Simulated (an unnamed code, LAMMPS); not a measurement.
# An extra electron or hole in a frame of amorphous polyisobutylene (as short chains C22H46) from 580 K (136 atoms), part 2 of 4

Aim: add and remove one electron in a frame of amorphous polyisobutylene (as short chains C22H46) from 580 K (136 atoms), with atoms held and relaxed, and read trapping energy and localisation.

unnamed code; Kohn-Sham DFT, LDA, PAW (set soft_2), plane waves.

The cell: 44 C and 92 H. The network of contacts between molecules at the start is that of the classical potential that made the cell. Only the Γ point is sampled, in a cell whose shortest periodic width is 11 Å.

So far. Step 2 (Single point at the start): The r.m.s. force at the start is 1.2 eV/Å. Step 3 (Relaxation): The relaxation converged after 21 steps, 9.57 eV below its start, with a largest force component of 0.036 eV/Å.

**4. Single point at the relaxed geometry**

One more single point at the end of the walk gives the fuller output and checks the residual forces.

input.yaml reads:

```yaml
crystal:
  lattice:
    - [11.23193, 0.0, 0.0]
    - [0.0, 11.23193, 0.0]
    - [0.0, 0.0, 11.23193]
  atoms:
    - { symbol: C, position: [0.74127, 0.53058, 0.5884] }
    - { symbol: C, position: [0.80366, 0.47039, 0.69105] }
    - { symbol: C, position: [0.73923, 0.36385, 0.74731] }
    - { symbol: C, position: [0.81771, 0.3213, 0.84859] }
    - { symbol: C, position: [0.73135, 0.26559, 0.65462] }
    - { symbol: C, position: [0.61575, 0.40816, 0.78519] }
    [... 124 atom lines left out ...]
    - { symbol: H, position: [0.45748, 0.81759, 0.49342] }
    - { symbol: H, position: [0.44223, 0.96622, 0.54782] }
    - { symbol: H, position: [0.56417, 0.8767, 0.59503] }
    - { symbol: H, position: [0.39952, 0.66717, 0.78614] }
    - { symbol: H, position: [0.54308, 0.71346, 0.73585] }
    - { symbol: H, position: [0.44173, 0.64343, 0.63523] }
kpoints:
  mp_grid: { grid: [1, 1, 1] }
hamiltonian:
  xc: lda
scf:
  occupations: { method: fixed }
output:
  forces: true
  stress: true
  populations: intrinsic
  dos:
    method: { smearing: { sigma: 0.15 } }
    de: 0.1
    projected: { site_lists: { C: [C], H: [H] } }
  eigenvalues: true
  write_density: true
  write_potential: true
  volumetric_format: npy
```

On the command line:

```
dft run input.yaml --threads 4 --pin off --max-ram 8192MiB --backend cpu --events-out ev --progress --plain --runs-dir out
```

Numbers of over 12 decimals in the logs are rounded to 6 here.

The program printed:

```text
[...]
Crystal: 136 atoms, lattice volume = 1416.978 Å³
Basis set: ecut = 420 eV, 27633 PW (Γ)
Bands: 270, of which v1, the nominal top of the filled ones, is band 134 counted from 1 (133 counted from 0)
Symmetry: 1 space group operations
[...]
k-points: 1
[...]
SCF iter   1: F=—  HF=-12144.994757 eV  |F-HF|=—  |Δ(HF+E_count)|=         —  Δρ=8.18e-3  dr2=6.91e-1  ethr=1.77e-3  ⟨swp⟩=4.0  Hψ=937  notcnv=0  defer=130
[...]
SCF iter   9: F=-12144.835347 eV  HF=-12144.835347 eV  |F-HF|=5.98e-8  |Δ(HF+E_count)|=   2.13e-7  Δρ=7.05e-7  dr2=1.36e-8  ethr=3.73e-11  ⟨swp⟩=24.0  Hψ=2642  notcnv=0
SCF 1 converged in 9 iterations: F = -12144.835347 eV  dr2 = 1.36e-8
[...]
SCF converged after 9 iterations
Free energy (F): -12144.835347 eV
[...]
Internal energy: -12144.835347 eV  (E = F + TS)
E sigma→0 (E₀):  -12144.835347 eV
Fermi energy:    -2.558432 eV
[...]
--- Forces (eV/Å), atoms counted from 1 ---
  atom   1  C     -0.01510618    -0.00301287    -0.00510992
  atom   2  C      0.00062350     0.01122890     0.00218589
  atom   3  C      0.00321748    -0.00338520    -0.00012331
  atom   4  C     -0.00289459     0.00282436    -0.00221635
  atom   5  C     -0.00957560     0.00440237     0.00001418
  atom   6  C     -0.00302051     0.00519578    -0.00220219
  atom   7  C     -0.00737296    -0.00043589     0.01015906
  atom   8  C      0.01049202     0.00082129    -0.00149397
  atom   9  C      0.00228938    -0.00424409    -0.00557056
  atom  10  C     -0.00675321     0.00606502    -0.00226445
  atom  11  C      0.00713590    -0.00608464    -0.00440683
  atom  12  C      0.00538233     0.00218345    -0.00712541
  atom  13  C     -0.00219351     0.00231204    -0.00418988
  atom  14  C     -0.00038773    -0.00032061     0.00281229
[...]
atom 135  H     -0.00667236     0.00051593    -0.00509139
  atom 136  H      0.00368999     0.01069265     0.00935962
  max |Σ_I F_I| component: 7.15e-6 eV/Å
--- Stress (GPa, compression-positive) ---
       -0.322625       0.043454      -0.061892
        0.043454      -0.325349      -0.001213
       -0.061892      -0.001213      -0.253638
  P = ⅓ Tr σ = -0.3005 GPa (-3.005 kbar)
--- Band table (eV) ---
[...]
--- intrinsic populations: 136 sites ---
  site symbol       q [e]
     0      C      4.5427
     1      C      4.3173
     2      C      3.9369
[...]
135      H      0.8318
  spilling = -0.000000 (of n_electrons = 268.000000)
```

Elapsed: 58 s, on 4 threads of AMD EPYC (Zen 3), shared host; peak memory 1.3 GiB.

Read from the output:

```
free energy                                      : -12144.8353 eV
free energy per atom                             : -89.3003 eV/atom
SCF cycles                                       : 9
pressure                                         : -0.3005 GPa
r.m.s. force component                           : 0.00725 eV/Å
longest force                                    : 0.04185 eV/Å
Fermi energy                                     : -2.558 eV
gap (highest filled to lowest empty level) : 4.897 eV
```

Intrinsic-atomic-orbital charges by element:

| element | coordination | atoms | mean charge (e) | spread | least | most |
| --- | --- | --- | --- | --- | --- | --- |
| C | all | 44 | -0.348 | 0.238 | -0.546 | 0.0709 |
| H | all | 92 | 0.166 | 0.0083 | 0.147 | 0.188 |

States in the cell by windows of 1 eV, zero at the Fermi level; the larger projections on atomic orbitals stand beside the total:

| from (eV) | to (eV) | total | C p | H s | C s |
| --- | --- | --- | --- | --- | --- |
| -14 | -13 | 7.7 | 1.4 | 1.3 | 5.0 |
| -13 | -12 | 3.8 | 0.8 | 0.6 | 2.3 |
| -12 | -11 | 4.0 | 0.6 | 1.0 | 2.3 |
| -11 | -10 | 23.5 | 5.0 | 7.2 | 11.0 |
| -10 | -9 | 16.5 | 3.5 | 4.8 | 8.1 |
| -9 | -8 | 4.0 | 1.1 | 1.2 | 1.6 |
| -8 | -7 | 5.3 | 2.6 | 1.1 | 1.5 |
| -7 | -6 | 12.6 | 6.4 | 3.2 | 2.8 |
| -6 | -5 | 10.9 | 7.3 | 2.7 | 0.7 |
| -5 | -4 | 29.8 | 21.0 | 7.6 | 0.9 |
| -4 | -3 | 27.9 | 18.8 | 8.2 | 0.6 |
| -3 | -2 | 38.9 | 25.0 | 13.3 | 0.4 |
| -2 | -1 | 44.7 | 29.4 | 14.7 | 0.4 |
| -1 | 0 | 27.4 | 19.8 | 6.9 | 0.5 |
| 0 | 1 | 2.5 | 2.0 | 0.5 | 0.0 |
| 1 | 4 | 0.0 | 0.0 | 0.0 | 0.0 |
| 4 | 5 | 1.5 | 0.1 | 0.6 | 0.4 |

With fixed occupations the program's Fermi level is the highest filled level; weight inside the gap is the broadening of levels at its edges.

Between -15 and -14 eV lie 8 more states.

The levels nearest the highest filled one (over half full), pooled over k-points and spins:

| level less the highest filled one (eV) | occupation |
| --- | --- |
| -0.581 | 2 |
| -0.502 | 2 |
| -0.316 | 2 |
| -0.297 | 2 |
| -0.0116 | 2 |
| 0 | 2 |
| 4.90 | 0 |
| 5.76 | 0 |
| 5.90 | 0 |
| 5.96 | 0 |
| 5.98 | 0 |
| 6.06 | 0 |

Valence density in the ac plane at fractional y = 0.258, with atoms of C and H within 0.2 Å of it. It is the smooth field of the valence electrons, not physical close to the nuclei.

Values in e/Å³, 13 rows by 16 columns, each cell a mean:
```
0.2 0.3 0.1 0.1 0.2 0.1 0.1 0.1 0.2 0.2 0.1 0.1 0.2 0.2 0.0 0.0
0.0 0.1 0.7 1.1 1.0 0.3 0.1 0.4 1.1 0.5 0.1 0.1 1.1 0.8 0.2 0.1
0.0 0.1 0.6 1.3 1.4 0.3 0.1 0.4 0.8 0.3 0.1 0.1 0.3 0.4 0.4 0.1
0.0 0.0 0.1 0.4 0.8 0.1 0.0 0.1 0.1 0.1 0.2 0.7 0.5 0.1 0.1 0.0
0.0 0.0 0.0 0.0 0.0 0.0 0.0 0.0 0.0 0.0 0.5 1.6 1.6 0.8 0.1 0.0
0.0 0.0 0.0 0.0 0.0 0.1 0.1 0.0 0.0 0.0 0.4 0.6 0.4 0.3 0.0 0.0
0.0 0.0 0.0 0.1 0.4 1.0 0.7 0.1 0.0 0.0 0.0 0.0 0.0 0.0 0.0 0.0
0.0 0.0 0.0 0.2 1.1 1.7 0.5 0.0 0.0 0.0 0.0 0.0 0.0 0.0 0.0 0.0
0.0 0.1 0.3 0.3 0.6 0.6 0.2 0.0 0.0 0.0 0.0 0.0 0.0 0.0 0.0 0.0
0.0 0.3 1.3 1.4 0.8 0.2 0.1 0.1 0.0 0.0 0.0 0.0 0.0 0.0 0.0 0.0
0.3 0.2 0.4 1.0 0.6 0.1 0.0 0.0 0.0 0.0 0.0 0.0 0.0 0.0 0.0 0.1
1.4 1.2 0.7 0.3 0.2 0.3 0.1 0.1 0.1 0.1 0.0 0.0 0.0 0.0 0.0 0.3
0.7 1.5 0.6 0.2 0.3 0.9 0.2 0.1 0.3 0.2 0.2 0.1 0.0 0.0 0.0 0.1
```
Columns run along a (11.2 Å), rows up along c (11.2 Å). Atoms in or near the plane, at fractional coordinates: C at (0.73, 0.65), C at (0.24, 0.83), C at (0.08, 0.06), C at (0.32, 0.42), H at (0.82, 0.62), H at (0.15, 0.84), H at (0.26, 0.74), H at (0.34, 0.05), H at (0.01, 0.13), H at (0.13, 0.28), H at (0.37, 0.49).

Electrostatic potential energy in the ac plane at fractional y = 0.258, with atoms of C and H within 0.2 Å of it. With pseudopotentials it is smooth inside the atoms' cores, unlike the true potential.

Ten even steps from '0' (-41 eV) to '9' (4 eV), each cell a mean:
```
98899999999999999999999999999999
99999999999999999999999987899999
99998875479999987789999952689999
99983230028999973379999986678899
99997740048999986689999998888899
99999986269999999999999999999999
99999997259999999999998678999999
99999999899999999999972016899999
99999999999999999999971003269999
99999999999999999999965566479999
99999999999999999999978999999999
99999999998538999999999999999999
99999999864348999999999999999999
99999999710069999999999999999999
99999999821279999999999999999999
99999999877899999999999999999999
99974787889999999999999999999999
99961421489999999999999999999999
99998500389999999999999999999999
89999865799999999999999999999999
15788889999999999999999999999996
43115899998899999999999999999998
83003899983179998899999999999999
96347999987689999999999999999999
```
Columns run along a (11.2 Å; values clipped at the 3rd and 97th percentile), rows up along c (11.2 Å). Atoms in or near the plane, at fractional coordinates: C at (0.73, 0.65), C at (0.24, 0.83), C at (0.08, 0.06), C at (0.32, 0.42), H at (0.82, 0.62), H at (0.15, 0.84), H at (0.26, 0.74), H at (0.34, 0.05), H at (0.01, 0.13), H at (0.13, 0.28), H at (0.37, 0.49).

Between filled and empty levels lie 4.90 eV (at Γ alone); a local or semilocal functional tends to put such gaps too low. In a disordered cell it changes from sample to sample, and tail or defect levels can set it. Mean intrinsic-atomic-orbital charges: C -0.35, H +0.17 e. The largest share in the top eV of filled states is C p (73 % of the projected weight), and in the lowest eV of empty states H s (58 % of the projected weight).

**5. An extra electron, atoms held**

The electron count changes by one with the atoms held: a vertical process, on a uniform background, with spin and a narrow Fermi–Dirac smearing. Its energy against the neutral cell hangs on the program's zero of potential.

input.yaml reads:

```yaml
crystal:
  lattice:
    - [11.23193, 0.0, 0.0]
    - [0.0, 11.23193, 0.0]
    - [0.0, 0.0, 11.23193]
  atoms:
    [... the 136 atom lines of step 4 ...]
total_charge: -1
kpoints:
  mp_grid: { grid: [1, 1, 1] }
hamiltonian:
  xc: lda
scf:
  occupations: { method: fermi_dirac, width: 0.01 }
  lower_state_search: "off"
output:
  forces: true
  stress: true
  populations: true
  dos:
    method: { smearing: { sigma: 0.1 } }
    de: 0.1
    projected: { site_lists: { C: [C], H: [H] } }
  eigenvalues: true
  write_density: true
  write_potential: true
  volumetric_format: npy
magnetization:
  spin_polarized: true
  initial_magnetization: 1
```

The program printed:

```text
[...]
Crystal: 136 atoms, lattice volume = 1416.978 Å³
Basis set: ecut = 420 eV, 27633 PW (Γ)
Bands: 271, of which v1, the nominal top of the filled ones, is band 135 counted from 1 (134 counted from 0)
Symmetry: 1 space group operations
[...]
k-points: 1
[...]
Starting moments: Σ|m| = 1 μB on 136 of 136 sites
[...]
SCF iter   1: F=—  HF=-12214.872269 eV  |F-HF|=—  |Δ(HF+E_count)|=         —  Δρ=5.48e-2 (↑5.44e-2 ↓5.48e-2)  dr2=2.08e2  dr2_m=4.48e-3  M=1.000 μB ∫|m|=1.007 μB  β_m=1.00  ethr=3.10e-3  ⟨swp⟩=6.0  Hψ=2576  notcnv=0  defer=68
[...]
spin=Collinear: Resta preconditioning applied to the charge; magnetization (m = ρ↑ − ρ↓) channel mixes plain (no charge-response kernel on spin).
SCF iter   2: F=—  HF=-12163.492016 eV  |F-HF|=—  |Δ(HF+E_count)|=         —  Δρ=3.16e-2 (↑3.16e-2 ↓3.16e-2)  dr2=5.85e1  dr2_m=2.90e-4  M=0.886 μB ∫|m|=0.909 μB  β_m=0.30  ethr=3.10e-3  ⟨swp⟩=3.0  Hψ=919  notcnv=0  defer=260
[...]
SCF iter   6: F=—  HF=-12142.625276 eV  |F-HF|=—  |Δ(HF+E_count)|=   3.97e-3  Δρ=7.92e-4 (↑7.62e-4 ↓7.92e-4)  dr2=2.41e-2  dr2_m=1.91e-4  M=0.984 μB ∫|m|=1.015 μB  β_m=0.30  ethr=3.02e-5  ⟨swp⟩=4.0  Hψ=565  notcnv=0  defer=260
[...]
spin-set hold released at iteration 6 (site moments contracting): the magnetisation degrees of freedom join the quasi-Newton model from the next iteration; the mixer history was flushed
SCF iter   7: F=—  HF=-12142.628997 eV  |F-HF|=—  |Δ(HF+E_count)|=   3.72e-3  Δρ=5.50e-4 (↑5.27e-4 ↓5.50e-4)  dr2=1.25e-2  dr2_m=1.07e-4  M=0.990 μB ∫|m|=1.023 μB  β_m=0.65  ethr=8.97e-6  ⟨swp⟩=2.0  Hψ=292  notcnv=0  defer=260
[...]
SCF iter  13: F=-12142.635535 eV  HF=-12142.635535 eV  |F-HF|=8.48e-9  |Δ(HF+E_count)|=   5.89e-8  Δρ=4.31e-7 (↑4.31e-7 ↓3.99e-7)  dr2=1.83e-8  dr2_m=7.32e-11  M=0.998 μB ∫|m|=1.035 μB  ethr=3.72e-11  ⟨swp⟩=22.0  Hψ=5031  notcnv=0
SCF 1 converged in 13 iterations: F = -12142.635535 eV  dr2 = 1.83e-8
[...]
SCF converged after 13 iterations
Magnetization: 0.9978 μB (134.9989 up, 134.0011 down)
Absolute magnetization: 1.0362 μB (∫|ρ↑−ρ↓|, with the PAW one-centre terms)
[...]
Per-site moments (μB) at R_I (Å): [(0.00154358, 0.454287), (0.00136128, 0.456670), (-2.1900353512901397e-5, 0.625517), (0.000808935, 0.454776), (0.00147692, 0.453414), [...]
Free energy (F): -12142.635535 eV
[...]
Internal energy: -12142.635366 eV  (E = F + TS)
E sigma→0 (E₀):  -12142.635450 eV
Entropy (-TS):   -0.000169 eV (-0.001 meV/atom)
Fermi energy:    2.153838 eV
[...]
--- Forces (eV/Å), atoms counted from 1 ---
  atom   1  C     -0.02041302    -0.03016401     0.03789821
  atom   2  C      0.00029530     0.00977091     0.00355229
  atom   3  C     -0.00820184     0.00281711    -0.00006321
  atom   4  C     -0.01485569    -0.00251260    -0.01894014
  atom   5  C     -0.00182854     0.02215771     0.02661412
  atom   6  C     -0.01858937    -0.00851168     0.00725999
  atom   7  C     -0.00801767     0.00436671     0.01098417
  atom   8  C      0.00576115     0.02521789    -0.00306711
  atom   9  C     -0.00849353    -0.01665524    -0.03216063
  atom  10  C      0.00537692     0.00773260    -0.01192905
  atom  11  C      0.00432723    -0.00671780     0.01174166
  atom  12  C      0.01354731    -0.01944395    -0.00539026
  atom  13  C      0.00244704     0.01860804    -0.00823123
  atom  14  C     -0.00260962     0.01472790    -0.00575633
[...]
atom 135  H     -0.00830971    -0.00056487     0.00624885
  atom 136  H     -0.00089406    -0.00925566    -0.02006491
  max |Σ_I F_I| component: 1.03e-4 eV/Å
--- Stress (GPa, compression-positive) ---
       -0.465097       0.052294      -0.053380
        0.052294      -0.432099       0.002130
       -0.053380       0.002130      -0.374329
  P = ⅓ Tr σ = -0.4238 GPa (-4.238 kbar)
--- Band table (eV) ---
[...]
--- Löwdin populations: 136 sites ---
  site symbol       q [e]    m [muB]
     0      C      4.4982     0.0089
     1      C      4.2845     0.0058
     2      C      3.9143    -0.0001
[...]
135      H      0.8277     0.0064
  spilling = 0.010394 (of n_electrons = 269.000000)
```

Run time: 91 s. Hardware: 4 threads; peak memory 2.2 GiB; 4 min of CPU time.

An extra electron, atoms held: the energy stands 2.20 eV above that of the reference, with a moment of 1.00 μB.

The levels nearest the highest filled one (over half full), pooled over k-points and spins:

| level less the highest filled one (eV) | occupation |
| --- | --- |
| -4.77 | 1 |
| -4.74 | 1 |
| -4.73 | 1 |
| 0 | 0.999 |
| 0.137 | 0.001 |
| 0.811 | 0 |
| 0.974 | 0 |
| 1.04 | 0 |

Spin density in the ac plane at fractional y = 0.258, with atoms of C and H within 0.2 Å of it.

Ten even steps from '_' (-0.35 × 1e-3 e/Å³) to '@' (8.71 × 1e-3 e/Å³), each cell a mean:
```
________________________________________________________________
________________________________________________________________
____________________________________________________....________
__..________..::....________________________________....________
......______::==--..__________________________________________..
......________....__________________________________________....
........________________........____________________________....
....................................______________________......
......................................____..==##**::____........
........................................____::==--..____........
::::::::........__________................____________....::::::
::::::::::....______________..................____........::::::
::::::::::....______----..____..........................::::::::
::::::::......______::--::______........................::::::::
::::::::....__________________........................::::::::::
::::::....____________________........................::::::::::
::::....____::::..__________............................::::::::
::....____--@@@@--________..............................::::::::
....______--##**..______......::::........................::::::
..__________..__________......::::..............................
________________________......................____............__
__--==..________________............____________________________
..**##..__________________........______________________________
..::--..________________________________________________________
```
Columns run along a (11.2 Å), rows up along c (11.2 Å). Atoms in or near the plane, at fractional coordinates: C at (0.73, 0.65), C at (0.24, 0.83), C at (0.08, 0.06), C at (0.32, 0.42), H at (0.82, 0.62), H at (0.15, 0.84), H at (0.26, 0.74), H at (0.34, 0.05), H at (0.01, 0.13), H at (0.13, 0.28), H at (0.37, 0.49).

[end of part 2 of 4]

[Logs are printed without paths, hosts, clocks, repeated set-up lines and the standing remarks that a program may print on its own settings, such as how far it seeks lower states.]

[Hosts, paths, dates, database ids (printed as entryN), source tags and the programs' standing remarks are cut or masked in the printed files.]
